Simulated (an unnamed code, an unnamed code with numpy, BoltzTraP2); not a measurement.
Computed results, one entry a study.

```xyz
3
Lattice="3.921 0.000 0.000 -1.961 3.396 0.000 0.000 0.000 6.112" Properties=species:S:1:pos:R:3 pbc="T T T" subject="GeBr2 (invented, CdI2 type): polar coupling, polarons and model mobilities" method="DFT LDA, scalar-relativistic, plane waves, PAW" program="unnamed code and the unnamed code with numpy post-processing" settings_of_one_run="cutoff 420 eV, 9×9×6 k-mesh, fixed occupations" cost="3 runs, 2.6 min in all on 2 threads of Arm Neoverse V2, shared host (the runs of this entry)" notes="The structure was built from a prototype and need not be the compound’s stable phase. The continuum model cannot tell whether a carrier traps itself on a few atoms, as holes do in many halides and oxides. Two models stand side by side: the polaron model dresses the carrier and counts polar modes alone, while the relaxation-time model keeps the bare mass and adds acoustic and impurity scattering, so their mobilities need not agree. Hellwarth’s formula also reads low where kT is well under the phonon energy, by about 3kT/2ħω. These are closed-form models on parabolic, isotropic bands, good for trends. They leave out intervalley, optical deformation and piezoelectric scattering, so where polar coupling is weak the mobilities can be several times too high, for holes up to ten times. Semilocal functionals usually give gaps that are too small, and light masses that are too light along with them. Spin–orbit coupling is left out, which can shift and split bands of the heavier elements. The structure was built on a prototype and is not known to exist; its stability against other structures was not tested. If the crystal is layered, the relaxed spacing and all that follows from it lack the dispersion forces that bind the layers." electron_polaron="α = 1.74, binding 44.9 meV, Hellwarth mobility (polar modes) 50.6 cm²/Vs at 300 K" hole_polaron="α = 4.08, binding 109 meV, Hellwarth mobility (polar modes) 3.4 cm²/Vs at 300 K" electron_mobility_model_300_k_1e17_cm_minus3="74.7 cm²/Vs" electron_hydrogenic_level="4.03 meV, effective-mass donor or acceptor, conductivity mass and static constant" electron_bohr_radius="54.9 Å" hole_hydrogenic_level="15.4 meV, effective-mass donor or acceptor, conductivity mass and static constant" hole_bohr_radius="14.4 Å" wannier_exciton_binding="78.6, 3.19 meV, with eps_inf and with eps_static"
Ge    0.000    0.000    0.000
Br    0.000    2.264    1.596
Br    1.961    1.132    4.515
```

[Launcher and loader lines and one remark on files are left out of these logs.]

[Logs are printed without paths, hosts, clocks, repeated set-up lines and the standing remarks that a program may print on its own settings, such as how far it seeks lower states.]

[Hosts, paths, dates, database ids (printed as entryN), source tags and the programs' standing remarks are cut or masked in the printed files.]
